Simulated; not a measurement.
## 1T-CdBr2 bilayer (AA) in a perpendicular field

Wanted: the out-of-plane response of the 1T-CdBr2 bilayer (AA). A positive field points along +c.

Calculated with an electronic-structure code; plane-wave DFT, PBE-D3(BJ), built-in PAW, in the first sound run; inputs show where later runs differ.

## 1. The structure

The cell holds 6 atoms: 4 Br and 2 Cd. Its edges and angles: a = 4.070 Å, b = 4.070 Å, c = 46.038 Å, α = 90.0°, β = 90.0°, γ = 120.0°. Regions: layer 1: 1T-CdBr2, 3 atoms (2 Br and 1 Cd); layer 2: 1T-CdBr2, 3 atoms (2 Br and 1 Cd). Vacuum lies along c.

## 2. Relaxing the slab

The starting cell is a guess, so the in-plane lattice and the atoms are relaxed first, with the slab cut off from its images along the normal.

input.yaml reads:

```yaml
crystal:
  lattice:
    - [4.07, 0.0, 0.0]
    - [-2.035, 3.5247233934, 0.0]
    - [0.0, 0.0, 46.0379454424]
  atoms:
    - { symbol: Br, position: [0.6666666667, 0.3333333333, 0.4181333423] }
    - { symbol: Cd, position: [0.0, 0.0, 0.4416897011] }
    - { symbol: Br, position: [0.3333333333, 0.6666666667, 0.4652460599] }
    - { symbol: Br, position: [0.6666666667, 0.3333333333, 0.5347539401] }
    - { symbol: Cd, position: [0.0, 0.0, 0.5583102989] }
    - { symbol: Br, position: [0.3333333333, 0.6666666667, 0.5818666577] }
  periodic: [true, true, false]
kpoints:
  mp_grid: { grid: [12, 12, 1] }
hamiltonian:
  xc: pbe
  dispersion: d3bj
scf:
  occupations: { method: fermi_dirac, width: 0.05 }
  convergence: { dr2_threshold: 1.0e-09 }
relax:
  f_tol: 0.004
  max_steps: 90
  cell: {}
output:
  write_potential: true
  write_density: true
  volumetric_format: npy
```

Command:

```
dft run input.yaml --threads 4 --pin off --max-ram 12288MiB --backend cpu --events-out ev --progress --plain --runs-dir out
```

Numbers of over 12 decimals in the logs are rounded to 6 here.

Output:

```text
Warning: relax.cell: scf.convergence.dr2_threshold = 1e-9 eV is looser than the 1.95071498873e-10 eV advised for a relaxation that steers and ends on the stress (1e-10 eV for each atom of the cell: 6, times the square of relax.cell.stress_2d_tol = 0.05 N/m over 17.5 Å (the atoms' height at the walk's start and 5 Å past either face), 2.851e-2 GPa, over a crystal's default 0.05). What an SCF threshold leaves in a stress goes as its square root, and in the free energy as the threshold itself, and one threshold admits the most on a small cell: [figures from the program's tests cut] Set scf.convergence.dr2_threshold to 1.95071498873e-10 eV or tighter. [rest of the remark cut]
Engine: dft, x86_64-unknown-linux-gnu
Pseudopotentials: kind: paw
Pseudopotential: Br, paw, valence charge 7, recommended cutoff 420 eV (normal), Br.paw
Pseudopotential: Cd, paw, valence charge 20, recommended cutoff 420 eV (normal), Cd.paw
Functional definition: PBE
  parameter kappa = 0.804
  parameter beta = 0.066725
  exchange = pbe_x(kappa = kappa, mu = beta*pi^2/3)
  correlation = pbe_c(beta = beta)
Crystal: 6 atoms, lattice volume = 660.443 Å³
Basis set: ecut = 420 eV, 12873 PW (Γ), exchange–correlation on 60×60×640 points (8 copies of the dense FFT grid, shifted against one another)
Bands: 41, of which v1, the nominal top of the filled ones, is band 34 counted from 1 (33 counted from 0)
Symmetry: 12 space group operations
Space group: P-3m1 (ITA 164), of the structure as read, at distance tolerance 8.7e-5 Å
k-points: 19 of 144
Non-local potential: Br, projectors of the file, l = 0: 2, l = 1: 2, l = 2: 2
Non-local potential: Cd, projectors of the file, l = 0: 3, l = 1: 2, l = 2: 2, l = 3: 1
PAW form: soft (Blöchl's): semilocal exchange-correlation on the pseudo side does not see the compensation charge
PAW one-centre angular grid: Br, 110 points (default); XC on 64 Gauss nodes
PAW one-centre angular grid: Cd, 590 points (default); XC on 64 Gauss nodes
Initial density: superposition of atomic densities (neutral atoms: chi_scale 0, normalization atom), corrected by the library's trained network
Initial wavefunctions: pseudopotential atomic-orbital guess
Functional: x = pbe(κ = 0.804, μ = 0.219515), c = pbe(β = 0.066725)
SCF iter   1: F=—  HF=-27645.576176 eV  |F-HF|=—  |Δ(HF+E_count)|=         —  Δρ=4.43e-4  dr2=8.96e-4  ethr=1.77e-3  ⟨swp⟩=18.2  Hψ=5887  notcnv=0  defer=9
preconditioner: auto → Resta (q_TF=auto, 1.868 Å⁻¹)  ε∞=1.7  [insulator: Δε(μ)=3.034 eV  Ē_g=12.304 eV  σ=0.050 eV  W_gap=1.00  n_scr=80 (ndim 8)  ℏωp=10.4 eV  f_vac=0.758  D(μ)=0.00/eV (n_scr^D=0)  ε∞_Penn≈1.7  vacuum switching on, ρ_ref=1.1e-2 e/Å³]
SCF iter   2: F=—  HF=-27645.580515 eV  |F-HF|=—  |Δ(HF+E_count)|=   4.34e-3  Δρ=2.52e-4  dr2=3.09e-4  ethr=1.32e-6  ⟨swp⟩=4.8  Hψ=2940  notcnv=0  defer=52
SCF iter   3: F=—  HF=-27645.580763 eV  |F-HF|=—  |Δ(HF+E_count)|=   2.48e-4  Δρ=8.87e-5  dr2=4.24e-5  ethr=4.54e-7  ⟨swp⟩=2.8  Hψ=1544  notcnv=0  defer=52
SCF iter   4: F=—  HF=-27645.580830 eV  |F-HF|=—  |Δ(HF+E_count)|=   6.68e-5  Δρ=2.81e-5  dr2=1.29e-5  ethr=6.23e-8  ⟨swp⟩=2.6  Hψ=1366  notcnv=0  defer=52
SCF iter   5: F=—  HF=-27645.580822 eV  |F-HF|=—  |Δ(HF+E_count)|=   7.83e-6  Δρ=9.69e-6  dr2=1.85e-6  ethr=1.90e-8  ⟨swp⟩=3.3  Hψ=1493  notcnv=0  defer=52
SCF iter   6: F=—  HF=-27645.580935 eV  |F-HF|=—  |Δ(HF+E_count)|=   1.13e-4  Δρ=5.05e-6  dr2=1.60e-7  ethr=2.72e-9  ⟨swp⟩=2.8  Hψ=1362  notcnv=0  defer=52
SCF iter   7: F=—  HF=-27645.580935 eV  |F-HF|=—  |Δ(HF+E_count)|=   8.82e-8  Δρ=1.37e-6  dr2=1.63e-8  ethr=2.35e-10  ⟨swp⟩=3.3  Hψ=1682  notcnv=0  defer=52
SCF iter   8: F=-27645.580935 eV  HF=-27645.580935 eV  |F-HF|=3.78e-10  |Δ(HF+E_count)|=   1.01e-9  Δρ=2.50e-7  dr2=4.43e-10  ethr=1.47e-12  ⟨swp⟩=10.5  Hψ=7438  notcnv=0
SCF 1 converged in 8 iterations: F = -27645.580935 eV  dr2 = 4.43e-10
  greatest PAW one-centre occupation: 1.000 electrons in one spin orbital (limit 2), on the Cd atom at site 4 (counted from 0), in its partial waves of l = 0
relax step   1: F+E_penalty+E_count = -27645.58093533 eV  Δ(F+E_penalty+E_count) = +0.000e0 eV  max|allowed force component| = 3.220e0 eV/Å  Δτ_max = 0.0000 Å  P = +18.365 N/m  Ω = 660.443 Å³  fix = [c, alpha, beta]  reactions: c +0.000 N/m  (8 SCF iters, accepted)
Crystal: 6 atoms, lattice volume = 675.186 Å³
Basis set: ecut = 420 eV, 13065 PW (Γ), exchange–correlation on 60×60×640 points (8 copies of the dense FFT grid, shifted against one another)
Initial density: handed on by an earlier stage of this run
Initial wavefunctions: those handed on with the density
iter 1 solved again at ethr=6.38e-5 eV; its pass at ethr=3.10e-3 eV (dr2=4.34e-2 eV) is discarded
SCF iter   1: F=—  HF=-27647.581624 eV  |F-HF|=—  |Δ(HF+E_count)|=         —  Δρ=2.69e-3  dr2=4.31e-2  ethr=6.38e-5  ⟨swp⟩=4.8  Hψ=5779  notcnv=0  defer=1
preconditioner: auto → Resta (q_TF=auto, 1.861 Å⁻¹)  ε∞=1.7  [insulator: Δε(μ)=2.882 eV  Ē_g=11.934 eV  σ=0.050 eV  W_gap=1.00  n_scr=80 (ndim 8)  ℏωp=10.3 eV  f_vac=0.751  D(μ)=0.00/eV (n_scr^D=0)  ε∞_Penn≈1.7  vacuum switching on, ρ_ref=1.0e-2 e/Å³]
SCF iter   2: F=—  HF=-27647.572664 eV  |F-HF|=—  |Δ(HF+E_count)|=   8.96e-3  Δρ=1.32e-3  dr2=6.62e-3  ethr=6.33e-5  ⟨swp⟩=2.6  Hψ=1153  notcnv=0
SCF iter   3: F=—  HF=-27647.572856 eV  |F-HF|=—  |Δ(HF+E_count)|=   1.92e-4  Δρ=3.40e-4  dr2=9.69e-4  ethr=9.74e-6  ⟨swp⟩=2.3  Hψ=1345  notcnv=0
SCF iter   4: F=—  HF=-27647.572891 eV  |F-HF|=—  |Δ(HF+E_count)|=   3.51e-5  Δρ=1.28e-4  dr2=3.54e-4  ethr=1.43e-6  ⟨swp⟩=3.1  Hψ=1529  notcnv=0
SCF iter   5: F=—  HF=-27647.572837 eV  |F-HF|=—  |Δ(HF+E_count)|=   5.42e-5  Δρ=4.04e-5  dr2=1.04e-5  ethr=5.21e-7  ⟨swp⟩=2.7  Hψ=1142  notcnv=0
SCF iter   6: F=—  HF=-27647.572856 eV  |F-HF|=—  |Δ(HF+E_count)|=   1.88e-5  Δρ=1.68e-5  dr2=1.66e-6  ethr=1.53e-8  ⟨swp⟩=3.2  Hψ=1775  notcnv=0
SCF iter   7: F=—  HF=-27647.572950 eV  |F-HF|=—  |Δ(HF+E_count)|=   9.48e-5  Δρ=4.23e-6  dr2=1.31e-7  ethr=2.44e-9  ⟨swp⟩=2.7  Hψ=1421  notcnv=0
SCF iter   8: F=—  HF=-27647.572950 eV  |F-HF|=—  |Δ(HF+E_count)|=   9.64e-8  Δρ=8.47e-7  dr2=6.64e-9  ethr=1.93e-10  ⟨swp⟩=2.9  Hψ=1564  notcnv=0
SCF iter   9: F=-27647.572950 eV  HF=-27647.572950 eV  |F-HF|=5.82e-11  |Δ(HF+E_count)|=   3.25e-9  Δρ=2.08e-7  dr2=3.91e-10  ethr=1.47e-12  ⟨swp⟩=11.9  Hψ=6370  notcnv=0
SCF 2 converged in 9 iterations: F = -27647.572950 eV  dr2 = 3.91e-10
[...]
relax step   4: F+E_penalty+E_count = -27648.22828329 eV  Δ(F+E_penalty+E_count) = -1.296e-1 eV  max|allowed force component| = 1.675e-1 eV/Å  Δτ_max = 0.1929 Å  P = -0.455 N/m  Ω = 667.520 Å³  energy of the carried Pulay correction = -3.659e-4 eV  fix = [c, alpha, beta]  reactions: c -0.000 N/m  (9 SCF iters, accepted)
[...]
relax step   5: F+E_penalty+E_count = -27648.28901855 eV  Δ(F+E_penalty+E_count) = -6.074e-2 eV  max|allowed force component| = 6.220e-2 eV/Å  Δτ_max = 0.1946 Å  P = -0.802 N/m  Ω = 656.669 Å³  energy of the carried Pulay correction = +1.978e-4 eV  fix = [c, alpha, beta]  reactions: c -0.000 N/m  (9 SCF iters, accepted)
[...]
relax step   6: F+E_penalty+E_count = -27648.31064349 eV  Δ(F+E_penalty+E_count) = -2.162e-2 eV  max|allowed force component| = 6.406e-2 eV/Å  Δτ_max = 0.1534 Å  P = -0.489 N/m  Ω = 641.794 Å³  energy of the carried Pulay correction = +9.963e-4 eV  fix = [c, alpha, beta]  reactions: c -0.000 N/m  (9 SCF iters, accepted)
[...]
relax step   7: F+E_penalty+E_count = -27648.31304086 eV  Δ(F+E_penalty+E_count) = -2.397e-3 eV  max|allowed force component| = 5.306e-2 eV/Å  Δτ_max = 0.0464 Å  P = +0.218 N/m  Ω = 636.660 Å³  energy of the carried Pulay correction = +1.279e-3 eV  fix = [c, alpha, beta]  reactions: c +0.000 N/m  (9 SCF iters, accepted)
[...]
relax step   8: F+E_penalty+E_count = -27648.31395934 eV  Δ(F+E_penalty+E_count) = -9.185e-4 eV  max|allowed force component| = 1.587e-3 eV/Å  Δτ_max = 0.0120 Å  P = +0.002 N/m  Ω = 636.645 Å³  energy of the carried Pulay correction = +1.280e-3 eV  fix = [c, alpha, beta]  reactions: c +0.000 N/m  (7 SCF iters, accepted)
Basis set: ecut = 420 eV, 12537 PW (Γ), exchange–correlation on 54×54×640 points (8 copies of the dense FFT grid, shifted against one another)
Initial wavefunctions: pseudopotential atomic-orbital guess (no wavefunctions were taken with the density)
iter 1 solved again at ethr=3.00e-6 eV; its pass at ethr=3.10e-3 eV (dr2=2.04e-3 eV) is discarded
SCF iter   1: F=—  HF=-27648.312660 eV  |F-HF|=—  |Δ(HF+E_count)|=         —  Δρ=3.34e-5  dr2=1.16e-6  ethr=3.00e-6  ⟨swp⟩=4.7  Hψ=8321  notcnv=0
eigensolver tolerance schedule: the retry pair's looser diagonalisation over-reported the residual by 1757.79 of it (diagonalisation noise at an unbounded share of the residual, at the tolerance the schedule requests for it); recorded, not acted on — ethr = c·dr2/N_el stays at c = 1.0e-1
preconditioner: auto → Resta (q_TF=auto, 1.879 Å⁻¹)  ε∞=1.8  [insulator: Δε(μ)=3.063 eV  Ē_g=11.629 eV  σ=0.050 eV  W_gap=1.00  n_scr=68 (ndim 8)  ℏωp=10.6 eV  f_vac=0.719  D(μ)=0.00/eV (n_scr^D=0)  ε∞_Penn≈1.8  vacuum switching on, ρ_ref=9.8e-3 e/Å³]
SCF iter   2: F=—  HF=-27648.312783 eV  |F-HF|=—  |Δ(HF+E_count)|=   1.23e-4  Δρ=1.55e-5  dr2=2.61e-7  ethr=1.70e-9  ⟨swp⟩=4.9  Hψ=2737  notcnv=0
SCF iter   3: F=—  HF=-27648.312783 eV  |F-HF|=—  |Δ(HF+E_count)|=   3.72e-7  Δρ=3.12e-6  dr2=1.59e-8  ethr=3.84e-10  ⟨swp⟩=2.5  Hψ=1435  notcnv=0
SCF iter   4: F=—  HF=-27648.312783 eV  |F-HF|=—  |Δ(HF+E_count)|=   1.70e-8  Δρ=5.48e-7  dr2=5.57e-9  ethr=2.33e-11  ⟨swp⟩=3.4  Hψ=1766  notcnv=0
SCF iter   5: F=-27648.312783 eV  HF=-27648.312783 eV  |F-HF|=4.73e-11  |Δ(HF+E_count)|=  5.35e-10  Δρ=2.92e-7  dr2=2.17e-10  ethr=1.47e-12  ⟨swp⟩=18.2  Hψ=6971  notcnv=0
SCF 9 converged in 5 iterations: F = -27648.312783 eV  dr2 = 2.17e-10
relax step   9: F+E_penalty+E_count = -27648.31278336 eV  Δ(F+E_penalty+E_count) = +1.176e-3 eV  max|allowed force component| = 1.650e-3 eV/Å  Δτ_max = 0.0000 Å  P = -0.000 N/m  Ω = 636.645 Å³  fix = [c, alpha, beta]  reactions: c -0.000 N/m  stress off target by 4.94e-4 N/m on what of the cell is left free  SCF on the basis re-selected at this cell (its energy is not comparable with the rows above)  (5 SCF iters)
basis re-selected at this cell: Δ(F+E_penalty+E_count) = +1.176e-3 eV, ΔP = -0.003 N/m vs the last step (what re-selecting the basis moved, of the pressure what is left beyond the Pulay correction that the steps carried, after the strain that the cell walked since its last selection, with what the two solves' SCF thresholds leave and, on support functions, any second-order correction that the steps lacked; it is no measure of the basis error at this ecutwfc). The dense FFT grid was sized anew with the basis: this SCF ran on 27×27×320 points, the steps before it on 30×30×320, so part of this shift can come from that change (see relax.cell in the input reference). [rest of the remark cut]
WARN: The output density's exchange-correlation potential varies sharply where the density is thin. Do not read a vacuum level from v_tot or v_xc, or from such a field of the output density. On a cell that repeats whose density bears no net charge and no dipole along the vacuum's axis use v_es (v_loc + v_h of the components); under efield.dipole_correction with no amplitude use v_es + v_field, which holds any externa [...]
SCF converged after 5 iterations
Free energy (F): -27648.312783 eV
Harris-Foulkes:  -27648.312783 eV  (|F-HF|=4.73e-11)
Internal energy: -27648.312783 eV  (E = F + TS)
E sigma→0 (E₀):  -27648.312783 eV
Fermi energy:    -5.582409 eV
--- Per-component energies (eV) ---
  E_band       = -1907.547415
  E_kinetic    = 1541.413793
  E_local      = -241578.343842  (includes V_loc(G=0)·N_el)
  E_nonlocal   = 351.364755
  E_hartree    = 119882.057368
  E_xc         = -1408.741432
  E_vxc        = -854.010049  (∫ρ·V_xc dr)
  E_paw        = -17156.674170  (= ΣΔE_a)
  E_vpaw       = -1132.083943  (= ΣTr[D̂ρ^β])
  E_aug_tail   = 0.000028  (compensation charges beyond the density's cutoff)
  E_ewald      = 110722.040910
  E_disp       = -1.430194  (pairwise vdW)
  E_smearing   = -0.000000  (= −TS)
  E_closure    = 0.000000  (closes the sum)
  Σ components = -27648.312783   (vs F -27648.312783, Δ=0.00e0)
--- Forces (eV/Å), atoms counted from 1 ---
  atom   1  Br     0.00000000    -0.00000000    -0.00095879
  atom   2  Cd     0.00000000     0.00000000    -0.00127773
  atom   3  Br     0.00000000     0.00000000     0.00164970
  atom   4  Br     0.00000000    -0.00000000    -0.00164970
  atom   5  Cd    -0.00000000    -0.00000000     0.00127773
  atom   6  Br    -0.00000000     0.00000000     0.00095879
  max |Σ_I F_I| component: 3.69e-17 eV/Å
--- 2D stress c σ (N/m, compression-positive) ---
       -0.000494      -0.000000      -0.000000
       -0.000000      -0.000494       0.000000
       -0.000000       0.000000      -0.000000
  P = ½ c Tr σ = -0.0005 N/m
--- Band table (eV; the first three rows and the last of 19) ---
  k-point 0: bands = [... 30 lower, -7.2581, -7.2581, -7.1971, -7.1971, -4.1341, -3.5331, -1.8336 (-1.8336°), -1.7627 (-1.7627°), ... 3 higher]
  k-point 1: bands = [... 30 lower, -7.4104, -7.3800, -7.2687, -7.1999, -3.8800, -3.3853, -1.5584 (-1.5584°), -1.4961 (-1.4961°), ... 3 higher]
  k-point 2: bands = [... 30 lower, -7.8079, -7.4505, -7.3005, -7.2132, -3.3676, -3.1134, -1.0391 (-1.0391°), -0.9432 (-0.9432°), ... 3 higher]
  k-point 18: bands = [... 30 lower, -7.8373, -7.8373, -7.4798, -7.4798, -2.9908, -2.7088, -0.0135, -0.0135, ... 3 higher]
  ° read free of the cell's end (the report's vacuum.weakly_bound_levels)
--- Relaxed structure (8 steps of the walk, 8 accepted, 1 SCFs on fresh bases) ---
  F+E_penalty+E_count = -27648.31278336 eV   max|allowed force component| = 1.650e-3 eV/Å   (the final SCF, on the basis selected at the relaxed cell)
  cell:  # Å, volume = 636.6447 Å³
    - [3.995998, 0, 0]
    - [-1.997999, 3.460636, 0]
    - [0, 0, 46.0379454424]
  atoms:
    - { symbol: Br, position: [0.666667, 0.333333, 0.397128] }
    - { symbol: Cd, position: [0, 0, 0.431565] }
    - { symbol: Br, position: [0.333333, 0.666667, 0.465845] }
    - { symbol: Br, position: [0.666667, 0.333333, 0.534155] }
    - { symbol: Cd, position: [0, 0, 0.568435] }
    - { symbol: Br, position: [0.333333, 0.666667, 0.602872] }
```

The job ended after 75 s (4 threads of Intel Xeon Platinum 8488C (Sapphire Rapids), shared host; peak memory 1.3 GiB).

Step by step:

```
step  energy less that of the first step (eV)  largest force component (eV/Å)  volume (Å³)
   1                                   0.0000                          3.2204       660.44
   2                                  -1.9920                          1.4537       675.19
   3                                  -2.5178                          0.5413       672.68
   4                                  -2.6473                          0.1675       667.52
   5                                  -2.7081                          0.0622       656.67
   6                                  -2.7297                          0.0641       641.79
   7                                  -2.7321                          0.0531       636.66
   8                                  -2.7330                          0.0016       636.64
  9*                                  -2.7318                          0.0016       636.64
```

Relaxation steps marked * repeat the geometry before them on a plane-wave basis chosen anew for their cell, so energy and pressure can jump there.

Forces are held to the 12 operations that the run works with; a distortion that breaks them can't arise in this run.

```
cell as run  before  after  change
      a (Å)   4.070  3.996  -1.8 %
      b (Å)   4.070  3.996  -1.8 %
```

The atoms that moved most (Å, along periodic axes as changes of fractional coordinates times the final cell, across vacuum about the mean position):

```
atom     dx     dy      dz  length
 Br6  0.000  0.000   0.967   0.967
 Br1  0.000  0.000  -0.967   0.967
 Cd2  0.000  0.000  -0.466   0.466
 Cd5  0.000  0.000   0.466   0.466
 Br4  0.000  0.000  -0.028   0.028
 Br3  0.000  0.000   0.028   0.028
```

The relaxed structure:

```xyz
6
Lattice="3.9960 0.0000 0.0000 -1.9980 3.4606 0.0000 0.0000 0.0000 46.0379" Properties=species:S:1:pos:R:3
Br    1.9980    1.1535   18.2830
Cd    0.0000    0.0000   19.8684
Br    0.0000    2.3071   21.4466
Br    1.9980    1.1535   24.5914
Cd    0.0000    0.0000   26.1696
Br    0.0000    2.3071   27.7550
```

Numbers from this step:

| Quantity | Value |
| --- | --- |
| gap on the k-mesh | 3.063 eV |

The lattice constant a goes from 4.070 to 3.996 Å.

(Part 1 of 4 ends here.)

[Logs are printed without paths, hosts, clocks, repeated set-up lines and the standing remarks that a program may print on its own settings, such as how far it seeks lower states.]

[Hosts, paths, dates, database ids (printed as entryN), source tags and the programs' standing remarks are cut or masked in the printed files.]

[Maps of the electrostatic potential energy from the program leave out the sawtooth potential of an applied field or a dipole correction, so their vacuum need not be flat; planar profiles and work functions include it.]
